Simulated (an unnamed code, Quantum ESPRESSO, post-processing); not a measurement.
# honeycomb PbTe, layer by layer, part 4 of 9

Wanted: polarisability and band edges of honeycomb PbTe, layer by layer.

Quantum ESPRESSO 7.5; plane-wave DFT, vdW-DF-cx, GBRV ultrasoft pseudopotentials made under PBE; geometry by the unnamed code with PAW datasets.

So far. Step 3 (Ground state, 1 layer: no field): The run needed 13 iterations to bring the estimated error under 1e-09 Ry; the largest force on any atom, held or free, is 0.14 eV/Å. Step 6 (Potential by pp.x, 1 layer): The slope in the vacuum is 0.100 eV/Å for an applied 0.10 V/Å, as it should be.

## (7) Band structure, 1 layer: no field (continued)

Band numbers count within the set of bands kept for display. The electronic bands at the labelled points (eV, zero at the highest filled level of the SCF mesh; v1 is the highest filled band, c1 the lowest empty one):

| point | v4 | v3 | v2 | v1 | c1 | c2 | c3 | c4 |
| --- | --- | --- | --- | --- | --- | --- | --- | --- |
| Γ | -6.53 | -0.24 | 0.00 | 0.00 | 1.57 | 3.57 | 3.63 | 3.63 |
| halfway | -6.76 | -1.82 | -0.61 | -0.27 | 1.89 | 3.52 | 4.01 | 4.30 |
| M | -7.41 | -2.27 | -1.06 | -0.98 | 2.14 | 3.09 | 4.03 | 5.48 |
| halfway | -7.47 | -2.31 | -1.50 | -0.95 | 2.50 | 3.43 | 3.62 | 5.83 |
| K | -7.56 | -2.51 | -1.47 | -1.11 | 2.25 | 3.64 | 3.97 | 6.51 |
| halfway | -6.86 | -1.83 | -1.24 | -0.25 | 2.35 | 3.43 | 3.79 | 4.50 |
| Γ | -6.53 | -0.24 | 0.00 | 0.00 | 1.57 | 3.57 | 3.63 | 3.63 |

The electronic bands as a text plot (rows in eV, shown from -7.6 to 3.6 only):

```
    3.4 |++++++++++++++++++      +++++++  +++++++++++++++++++++++
    2.9 |                  ++++++
    2.5 |                      +++++++++++++++++++++++++
    2.0 |   +++++++++++++++++++                         ++++++
    1.5 |+++                                                  +++
    1.1 |
    0.6 |
    0.1 |****                                                 ***
   -0.3 |***************                        *****************
   -0.8 |    **   *********************     ****      ********
   -1.3 |      **          ********    *****        **  **
   -1.7 |        ***               *****  **************
   -2.2 |           ******************      ****
   -2.7 |                             ******
   -3.1 |
   -3.6 |
   -4.1 |
   -4.5 |
   -5.0 |
   -5.5 |
   -5.9 |
   -6.4 |********                                         *******
   -6.9 |        *******                          ********
   -7.3 |               **************************
         Γ                   M           K                      Γ
```

Along this path the valence top lies at Γ and the conduction bottom at Γ.

## (8) Polarisability from the dipole between 0 and 0.1 V/A, 1 layer

Read from the output:

| Property | Result |
| --- | --- |
| change of slope in the vacuum | 0.09991 eV/Å |
| polarisability a cell | 5.833 Å³ |
| sheet polarisability 4πα/A | 4.494 Å |

The change of the potential energy, second field less first by z:

| z (Å) | change of the potential energy, second field less first (eV) |
| --- | --- |
| 0 | -0.365 |
| 1 | -0.620 |
| 2 | -0.520 |
| 3 | -0.420 |
| 4 | -0.321 |
| 5 | -0.221 |
| 6 | -0.124 |
| 7 | -0.0422 |
| 8 | -0.00357 |
| 9 | 0.00134 |
| 10 | -0.00173 |
| 11 | 0.00643 |
| 12 | 0.0516 |
| 13 | 0.135 |
| 14 | 0.231 |
| 15 | 0.331 |
| 16 | 0.431 |
| 17 | 0.531 |
| 18 | 0.631 |

## (9) Relaxation with the unnamed code, 2 layers

Level of this step: plane-wave DFT, PBE-D3(BJ), unnamed-code PAW (unnamed code).

System of this step: honeycomb PbTe, 2 layers, AA' stacking. The cell holds 4 atoms: 2 Te and 2 Pb. Its edges and angles: a = 4.290 Å, b = 4.290 Å, c = 23.700 Å, α = 90.0°, β = 90.0°, γ = 120.0°. It derives from PbTe. Vacuum lies along c.

input.yaml reads:

```yaml
crystal:
  lattice:
    - [4.29, 0.0, 0.0]
    - [-2.145, 3.7152489822, 0.0]
    - [0.0, 0.0, 23.7]
  atoms:
    - { symbol: Te, position: [0.6666666667, 0.3333333333, 0.358649789] }
    - { symbol: Pb, position: [0.3333333333, 0.6666666667, 0.4303797468] }
    - { symbol: Te, position: [0.3333333333, 0.6666666667, 0.5696202532] }
    - { symbol: Pb, position: [0.6666666667, 0.3333333333, 0.641350211] }
kpoints:
  mp_grid: { grid: [6, 6, 1] }
hamiltonian:
  xc: pbe
  dispersion: d3bj
scf:
  occupations: { method: fermi_dirac, width: 0.05 }
  convergence: { dr2_threshold: 1.0e-08 }
efield:
  axis: 3
  dipole_correction: true
  ramp_position: 0.97
  ramp_width: 0.04
relax:
  f_tol: 0.01
  cell: { fix: [c, alpha, beta] }
output:
  write_potential: true
  write_density: true
  volumetric_format: npy
```

The run is started by

```
$ dft run input.yaml --threads 4 --pin off --max-ram 8192MiB --backend cpu --events-out ev --progress --plain --runs-dir out
```

Numbers of over 12 decimals in the logs are rounded to 6 here.

Output:

```text
[...]
Crystal: 4 atoms, lattice volume = 377.741 Å³
Basis set: ecut = 420 eV, 7345 PW (Γ), exchange–correlation on 60×60×320 points (8 copies of the dense FFT grid, shifted against one another)
Bands: 36, of which v1, the nominal top of the filled ones, is band 30 counted from 1 (29 counted from 0)
Symmetry: 6 space group operations
[...]
k-points: 7 of 36 (time reversal used)
[...]
SCF iter   1: F=—  HF=-37774.443852 eV  |F-HF|=—  |Δ(HF+E_count)|=         —  Δρ=1.46e-3  dr2=1.86e-1  ethr=1.77e-3  p=0.144 e·Å  D=6.91e-2 V/Å  ΔV_dip=-1.64 eV  dr2_dipole=1.01e-1  V_vac-E_F(+/−)=3.22/4.85 eV  ⟨swp⟩=10.7  Hψ=1344  notcnv=0
[...]
SCF iter  11: F=-37774.419796 eV  HF=-37774.419796 eV  |F-HF|=2.47e-10  |Δ(HF+E_count)|=   1.81e-9  Δρ=4.03e-7  dr2=1.05e-9  ethr=1.67e-11  p=0.205 e·Å  D=9.82e-2 V/Å  ΔV_dip=-2.33 eV  dr2_dipole=1.80e-11  V_vac-E_F(+/−)=2.84/5.17 eV  ⟨swp⟩=7.7  Hψ=1571  notcnv=0
SCF 1 converged in 11 iterations: F = -37774.419796 eV  dr2 = 1.05e-9
[...]
relax step   1: F+E_penalty+E_count = -37774.41979611 eV  Δ(F+E_penalty+E_count) = +0.000e0 eV  max|allowed force component| = 5.823e-1 eV/Å  Δτ_max = 0.0000 Å  P = +0.508 GPa  Ω = 377.741 Å³  fix = [c, alpha, beta]  reactions: c +1.065 GPa  (11 SCF iters, accepted)
Crystal: 4 atoms, lattice volume = 381.616 Å³
Basis set: ecut = 420 eV, 7369 PW (Γ), exchange–correlation on 60×60×320 points (8 copies of the dense FFT grid, shifted against one another)
[...]
SCF iter   9: F=-37774.542403 eV  HF=-37774.542403 eV  |F-HF|=1.77e-9  |Δ(HF+E_count)|=   2.72e-8  Δρ=4.35e-7  dr2=1.28e-9  ethr=1.67e-11  p=0.218 e·Å  D=1.03e-1 V/Å  ΔV_dip=-2.45 eV  dr2_dipole=3.60e-10  V_vac-E_F(+/−)=2.83/5.29 eV  ⟨swp⟩=9.1  Hψ=1554  notcnv=0
SCF 2 converged in 9 iterations: F = -37774.542403 eV  dr2 = 1.28e-9
[...]
relax step   2: F+E_penalty+E_count = -37774.54240279 eV  Δ(F+E_penalty+E_count) = -1.226e-1 eV  max|allowed force component| = 2.480e-1 eV/Å  Δτ_max = 0.1912 Å  P = -0.021 GPa  Ω = 381.616 Å³  energy of the carried Pulay correction = -1.914e-4 eV  fix = [c, alpha, beta]  reactions: c +0.175 GPa  (9 SCF iters, accepted)
Crystal: 4 atoms, lattice volume = 378.457 Å³
[...]
SCF iter   9: F=-37774.555237 eV  HF=-37774.555237 eV  |F-HF|=2.91e-11  |Δ(HF+E_count)|=   1.38e-8  Δρ=3.32e-7  dr2=7.12e-10  ethr=1.67e-11  p=0.217 e·Å  D=1.04e-1 V/Å  ΔV_dip=-2.46 eV  dr2_dipole=1.41e-11  V_vac-E_F(+/−)=2.85/5.32 eV  ⟨swp⟩=9.0  Hψ=1567  notcnv=0
SCF 3 converged in 9 iterations: F = -37774.555237 eV  dr2 = 7.12e-10
relax step   3: F+E_penalty+E_count = -37774.55523693 eV  Δ(F+E_penalty+E_count) = -1.283e-2 eV  max|allowed force component| = 1.025e-1 eV/Å  Δτ_max = 0.0682 Å  P = -0.066 GPa  Ω = 378.457 Å³  energy of the carried Pulay correction = -3.562e-5 eV  fix = [c, alpha, beta]  reactions: c +0.040 GPa  (9 SCF iters, accepted)
[...]
relax step   4: F+E_penalty+E_count = -37774.56010783 eV  Δ(F+E_penalty+E_count) = -4.871e-3 eV  max|allowed force component| = 6.705e-2 eV/Å  Δτ_max = 0.0498 Å  P = -0.022 GPa  Ω = 374.995 Å³  energy of the carried Pulay correction = +1.374e-4 eV  fix = [c, alpha, beta]  reactions: c +0.007 GPa  (8 SCF iters, accepted)
[...]
relax step   5: F+E_penalty+E_count = -37774.56099124 eV  Δ(F+E_penalty+E_count) = -8.834e-4 eV  max|allowed force component| = 1.074e-2 eV/Å  Δτ_max = 0.0309 Å  P = -0.002 GPa  Ω = 373.686 Å³  energy of the carried Pulay correction = +2.034e-4 eV  fix = [c, alpha, beta]  reactions: c -0.008 GPa  (8 SCF iters, accepted)
[...]
relax step   6: F+E_penalty+E_count = -37774.56099227 eV  Δ(F+E_penalty+E_count) = -1.035e-6 eV  max|allowed force component| = 7.363e-3 eV/Å  Δτ_max = 0.0027 Å  P = +0.000 GPa  Ω = 373.814 Å³  energy of the carried Pulay correction = +1.969e-4 eV  fix = [c, alpha, beta]  reactions: c -0.001 GPa  (6 SCF iters, accepted)
[...]
SCF iter   1: F=—  HF=-37774.560946 eV  |F-HF|=—  |Δ(HF+E_count)|=         —  Δρ=7.96e-6  dr2=5.21e-8  ethr=4.97e-7  p=0.213 e·Å  D=1.03e-1 V/Å  ΔV_dip=-2.44 eV  dr2_dipole=3.20e-10  V_vac-E_F(+/−)=2.86/5.30 eV  ⟨swp⟩=4.0  Hψ=1951  notcnv=0
[...]
eigensolver tolerance schedule: the retry pair's looser diagonalisation over-reported the residual by 5726.86 of it (diagonalisation noise at 11.25 of the residual, at the tolerance the schedule requests for it); recorded, not acted on — ethr = c·dr2/N_el stays at c = 1.0e-1
[...]
SCF iter   2: F=—  HF=-37774.560790 eV  |F-HF|=—  |Δ(HF+E_count)|=   1.56e-4  Δρ=3.77e-6  dr2=1.44e-8  ethr=8.68e-11  p=0.213 e·Å  D=1.03e-1 V/Å  ΔV_dip=-2.44 eV  dr2_dipole=2.39e-9  V_vac-E_F(+/−)=2.85/5.30 eV  ⟨swp⟩=3.4  Hψ=685  notcnv=0
[...]
SCF iter   4: F=-37774.560790 eV  HF=-37774.560790 eV  |F-HF|=4.37e-9  |Δ(HF+E_count)|=   1.34e-8  Δρ=7.58e-7  dr2=3.91e-9  ethr=1.67e-11  p=0.213 e·Å  D=1.03e-1 V/Å  ΔV_dip=-2.44 eV  dr2_dipole=1.83e-9  V_vac-E_F(+/−)=2.86/5.30 eV  ⟨swp⟩=7.0  Hψ=1634  notcnv=0
SCF 7 converged in 4 iterations: F = -37774.560790 eV  dr2 = 3.91e-9
relax step   7: F+E_penalty+E_count = -37774.56079039 eV  Δ(F+E_penalty+E_count) = +2.019e-4 eV  max|allowed force component| = 7.367e-3 eV/Å  Δτ_max = 0.0000 Å  P = +0.000 GPa  Ω = 373.814 Å³  fix = [c, alpha, beta]  reactions: c -0.001 GPa  stress off target by 8.27e-4 GPa on what of the cell is left free  SCF on the basis re-selected at this cell (its energy is not comparable with the rows above)  (4 SCF iters)
basis re-selected at this cell: Δ(F+E_penalty+E_count) = +2.019e-4 eV, ΔP = -0.000 GPa vs the last step (what re-selecting the basis moved, of the pressure what is left beyond the Pulay correction that the steps carried, after the strain that the cell walked since its last selection, with what the two solves' SCF thresholds leave and, on support functions, any second-order correction that the steps lacked; it is no m [...]
[...]
SCF converged after 4 iterations
Free energy (F): -37774.560790 eV
[...]
Internal energy: -37774.560113 eV  (E = F + TS)
E sigma→0 (E₀):  -37774.560452 eV
Entropy (-TS):   -0.000678 eV (-0.169 meV/atom)
Fermi energy:    0.677778 eV
Dipole field:    D = 0.103102 V/Å  (p = 0.212991 e·Å, saw-weighted, corrected)
Work function:   Φ+ = 2.8556 eV   Φ− = 5.2991 eV
[...]
--- Forces (eV/Å), atoms counted from 1 ---
  atom   1  Te    -0.00000000    -0.00000000     0.00307356
  atom   2  Pb    -0.00000000    -0.00000000    -0.00349127
  atom   3  Te     0.00000000    -0.00000000    -0.00693090
  atom   4  Pb     0.00000000     0.00000000     0.00737328
  max |Σ_I F_I| component: 2.47e-5 eV/Å
--- Stress (GPa, compression-positive) ---
        0.000827      -0.000000       0.000000
       -0.000000       0.000827      -0.000000
        0.000000      -0.000000      -0.000664
  P = ⅓ Tr σ = 0.0003 GPa (0.003 kbar)
--- Band table (eV; the first three rows and the last of 7) ---
  k-point 0: bands = [... 26 lower, -0.7403, 0.1806, 0.4308, 0.4308, 0.9366, 2.4766, 2.9789, 2.9789, ... 2 higher]
  k-point 1: bands = [... 26 lower, -1.0886, -0.8767, 0.0791, 0.3080, 1.3292, 2.5049, 2.9538, 3.2004, ... 2 higher]
  k-point 2: bands = [... 26 lower, -1.6301, -1.5233, -0.4664, -0.1935, 0.9864, 2.3119, 2.6976, 3.2851, ... 2 higher]
  k-point 6: bands = [... 26 lower, -2.2751, -2.0283, -1.2309, -0.7609, 1.2212, 2.4981, 2.6951, 3.0870, ... 2 higher]
--- Relaxed structure (6 steps of the walk, 6 accepted, 1 SCFs on fresh bases) ---
[...]
cell:  # Å, volume = 373.8141 Å³
    - [4.267646, 0, 0]
    - [-2.133823, 3.695890, 0]
    - [0, 0, 23.7]
  atoms:
    - { symbol: Te, position: [0.666667, 0.333333, 0.345903] }
    - { symbol: Pb, position: [0.333333, 0.666667, 0.418076] }
    - { symbol: Te, position: [0.333333, 0.666667, 0.581774] }
    - { symbol: Pb, position: [0.666667, 0.333333, 0.654247] }
```

Elapsed: 13 s, on 4 threads of Arm Neoverse V2, shared host; peak memory 0.68 GiB.

Relaxation path:

| step | energy less that of the first step (eV) | largest force component (eV/Å) | pressure (GPa) | volume (Å³) |
| --- | --- | --- | --- | --- |
| 1 | 0.0000 | 0.5823 | 0.51 | 377.74 |
| 2 | -0.1226 | 0.2480 | -0.02 | 381.62 |
| 3 | -0.1354 | 0.1025 | -0.07 | 378.46 |
| 4 | -0.1403 | 0.0671 | -0.02 | 374.99 |
| 5 | -0.1412 | 0.0107 | 0.00 | 373.69 |
| 6 | -0.1412 | 0.0074 | 0.00 | 373.81 |
| 7* | -0.1410 | 0.0074 | 0.00 | 373.81 |

Relaxation steps marked * repeat the geometry before them on a plane-wave basis chosen anew for their cell, so energy and pressure can jump there.

Forces are held to the 6 operations that the run works with; a distortion that breaks them can't arise in this run.

| cell as run | before | after | change |
| --- | --- | --- | --- |
| a (Å) | 4.290 | 4.268 | -0.5 % |
| b (Å) | 4.290 | 4.268 | -0.5 % |

The atoms that moved most (Å, along periodic axes as changes of fractional coordinates times the final cell, across vacuum about the mean position):

| atom | dx | dy | dz | length |
| --- | --- | --- | --- | --- |
| Pb4 | 0.000 | 0.000 | 0.306 | 0.306 |
| Te1 | 0.000 | 0.000 | -0.302 | 0.302 |
| Pb2 | 0.000 | 0.000 | -0.292 | 0.292 |
| Te3 | 0.000 | 0.000 | 0.288 | 0.288 |

Final coordinates:

```xyz
4
Lattice="4.2676 0.0000 0.0000 -2.1338 3.6959 0.0000 0.0000 0.0000 23.7000" Properties=species:S:1:pos:R:3
Te    2.1338    1.2320    8.1979
Pb    0.0000    2.4639    9.9084
Te    0.0000    2.4639   13.7880
Pb    2.1338    1.2320   15.5057
```

Read from the output:

```
free energy                                                      : -37774.5608 eV
energy at zero smearing                                          : -37774.5605 eV
smearing term TS                                                 : 6.78e-4 eV
Fermi energy                                                     : 0.6778 eV
gap by band count                                                : 0.5058 eV
dipole along the normal                                          : 0.2130 e·Å
vacuum level at the upper face over a Fermi level inside the gap : 2.856 eV
vacuum level at the lower face over a Fermi level inside the gap : 5.299 eV
```

## (10) Ground state, 2 layers: no field

Level of this step: plane-wave DFT, vdW-DF-cx, GBRV ultrasoft pseudopotentials made under PBE (Quantum ESPRESSO 7.5). input_dft overrides the functional of the files.

n2.f0.in reads:

```
&control
  prefix = 'n2.f0'
  outdir = './out'
  pseudo_dir = './pseudo'
  calculation = 'scf'
  tprnfor = .true.
  tefield = .true.
  dipfield = .true.
/
&system
  ibrav = 0
  nat = 4
  ntyp = 2
  ecutwfc = 40
  ecutrho = 200
  input_dft = 'vdw-df-cx'
  occupations = 'smearing'
  smearing = 'fd'
  degauss = 0.004
  edir = 3
  emaxpos = 0.97
  eopreg = 0.04
  eamp = 0.0
  nbnd = 24
/
&electrons
  conv_thr = 1e-09
  mixing_beta = 0.4
  electron_maxstep = 120
  mixing_mode = 'plain'
/
ATOMIC_SPECIES
  Te  127.6000  te_pbe_v1.uspp.F.UPF
  Pb  207.2000  pb_pbe_v1.uspp.F.UPF
CELL_PARAMETERS angstrom
  4.26764573709241 0.00000000000000 -0.00000000000000
  -2.13382286854620 3.69588962267439 -0.00000000000000
  -0.00000000000000 -0.00000000000000 23.70000000000000
ATOMIC_POSITIONS crystal
  Te  0.666666666667 0.333333333333 0.345903392206
  Pb  0.333333333333 0.666666666667 0.418075721637
  Te  0.333333333333 0.666666666667 0.581773818634
  Pb  0.666666666667 0.333333333333 0.654247067522
K_POINTS automatic
  6 6 1 0 0 0
```

The run is started by

```
$ OMP_NUM_THREADS=1 mpirun -n 4 pw.x -nk 2 -in n2.f0.in > n2.f0.out
```

Output:

```text
[banner, memory and clock lines left out]
Program PWSCF v.7.5 starts
[...]
number of electrons       =        40.00
     number of Kohn-Sham states=           24
     kinetic-energy cutoff     =      40.0000  Ry
     charge density cutoff     =     200.0000  Ry
[...]
number of k points=    20  Fermi-Dirac smearing, width (Ry)=  0.0040
[...]
Dense  grid:   120453 G-vectors     FFT dimensions: (  40,  40, 216)
[...]
negative rho (up, down):  3.363E-02 0.000E+00
[...]
Starting wfcs are   26 randomized atomic wfcs
[...]
negative rho (up, down):  3.326E-02 0.000E+00
[...]
estimated scf accuracy    <       0.24501823 Ry
[...]
negative rho (up, down):  3.229E-02 0.000E+00
[...]
estimated scf accuracy    <      42.13491656 Ry
[...]
negative rho (up, down):  3.279E-02 0.000E+00
[...]
estimated scf accuracy    <       0.04172427 Ry
[...]
negative rho (up, down):  3.303E-02 0.000E+00
[...]
estimated scf accuracy    <       0.05783812 Ry
[...]
negative rho (up, down):  3.331E-02 0.000E+00
[...]
estimated scf accuracy    <       0.05004932 Ry
[...]
negative rho (up, down):  3.359E-02 0.000E+00
[...]
estimated scf accuracy    <       0.02875314 Ry
[...]
negative rho (up, down):  3.373E-02 0.000E+00
[...]
estimated scf accuracy    <       0.01705988 Ry
[...]
negative rho (up, down):  3.399E-02 0.000E+00
[...]
estimated scf accuracy    <       0.01206430 Ry
[...]
negative rho (up, down):  3.441E-02 0.000E+00
[...]
estimated scf accuracy    <       0.00618110 Ry
[...]
negative rho (up, down):  3.474E-02 0.000E+00
[...]
estimated scf accuracy    <       0.00131291 Ry
[...]
negative rho (up, down):  3.516E-02 0.000E+00
[...]
estimated scf accuracy    <       0.00023498 Ry
[...]
negative rho (up, down):  3.518E-02 0.000E+00
[...]
estimated scf accuracy    <       0.00005862 Ry
[...]
negative rho (up, down):  3.518E-02 0.000E+00
[...]
estimated scf accuracy    <       0.00004993 Ry
[...]
negative rho (up, down):  3.520E-02 0.000E+00
[...]
estimated scf accuracy    <       0.00004920 Ry
[...]
negative rho (up, down):  3.514E-02 0.000E+00
[...]
estimated scf accuracy    <       0.00005288 Ry
[...]
negative rho (up, down):  3.524E-02 0.000E+00
[...]
estimated scf accuracy    <       0.00009215 Ry
[...]
negative rho (up, down):  3.567E-02 0.000E+00
[...]
estimated scf accuracy    <       0.00007497 Ry
[...]
negative rho (up, down):  3.606E-02 0.000E+00
[...]
estimated scf accuracy    <       0.00001153 Ry
[...]
negative rho (up, down):  3.611E-02 0.000E+00
[...]
estimated scf accuracy    <       0.00001104 Ry
[...]
negative rho (up, down):  3.608E-02 0.000E+00
[...]
estimated scf accuracy    <       0.00002575 Ry
[...]
negative rho (up, down):  3.605E-02 0.000E+00
[...]
estimated scf accuracy    <       0.00000652 Ry
[...]
negative rho (up, down):  3.605E-02 0.000E+00
[...]
estimated scf accuracy    <       0.00000034 Ry
[...]
negative rho (up, down):  3.604E-02 0.000E+00
[...]
estimated scf accuracy    <       0.00000005 Ry
[...]
negative rho (up, down):  3.604E-02 0.000E+00
[...]
estimated scf accuracy    <       0.00000002 Ry
[...]
negative rho (up, down):  3.604E-02 0.000E+00
[...]
Total length         42.9950 bohr
[...]
estimated scf accuracy    <          1.4E-09 Ry
[...]
negative rho (up, down):  3.604E-02 0.000E+00
[...]
Computed dipole along edir(3) :
        Dipole                0.3977 Ry au,          1.0109 Debye
        Dipole field          0.0020 Ry au,
        Potential amp.       -0.1704 Ry
        Total length         42.9950 bohr
[...]
the Fermi energy is     0.1160 ev
!    total energy              =    -380.43997000 Ry
     estimated scf accuracy    <          3.1E-10 Ry
     smearing contrib. (-TS)   =      -0.00008631 Ry
     internal energy E=F+TS    =    -380.43988369 Ry
[...]
one-electron contribution =    -996.70278807 Ry
     hartree contribution      =     511.52500524 Ry
     xc contribution           =    -154.54900993 Ry
     ewald contribution        =     259.28612114 Ry
     electric field correction =       0.00078792 Ry
     convergence has been achieved in  26 iterations
     negative rho (up, down):  3.604E-02 0.000E+00
[...]
Total force =     0.009330     Total SCF correction =     0.000093
[...]
```

Read from the output:

```
free energy                          : -5176.1495 eV
energy at zero smearing              : -5176.1489 eV
Fermi energy                         : 0.116 eV
dipole along the normal              : 0.2105 e·Å
valence top, on the run's zero       : -0.1229 eV
conduction bottom, on the run's zero : 0.3524 eV
gap by band count                    : 0.4753 eV
```

## (11) Electrostatic potential, 2 layers

n2.f0.pot.in reads:

```
&inputpp
  prefix = 'n2.f0'
  outdir = './out'
  filplot = 'n2.f0.pot.dat'
  plot_num = 11
/
```

The run is started by

```
$ OMP_NUM_THREADS=1 mpirun -n 4 pp.x -in n2.f0.pot.in > n2.f0.pot.out
```

This step gave:

```
slope of the potential above                                          : 6.68e-4 eV/Å
upper vacuum line continued to the top atoms, over the valence top    : 3.236 eV
slope of the potential below                                          : -1.03e-4 eV/Å
lower vacuum line continued to the bottom atoms, over the valence top : 5.654 eV
vacuum level at the upper face over the valence top of the mesh       : 3.240 eV
vacuum level at the lower face over the valence top of the mesh       : 5.655 eV
```

[end of part 4 of 9]

[Logs are printed without paths, hosts, clocks, repeated set-up lines and the standing remarks that a program may print on its own settings, such as how far it seeks lower states.]

[Hosts, paths, dates, database ids (printed as entryN), source tags and the programs' standing remarks are cut or masked in the printed files.]

[Maps of the electrostatic potential energy from the unnamed code leave out the sawtooth potential of an applied field or a dipole correction, so their vacuum need not be flat; planar profiles and work functions include it.]
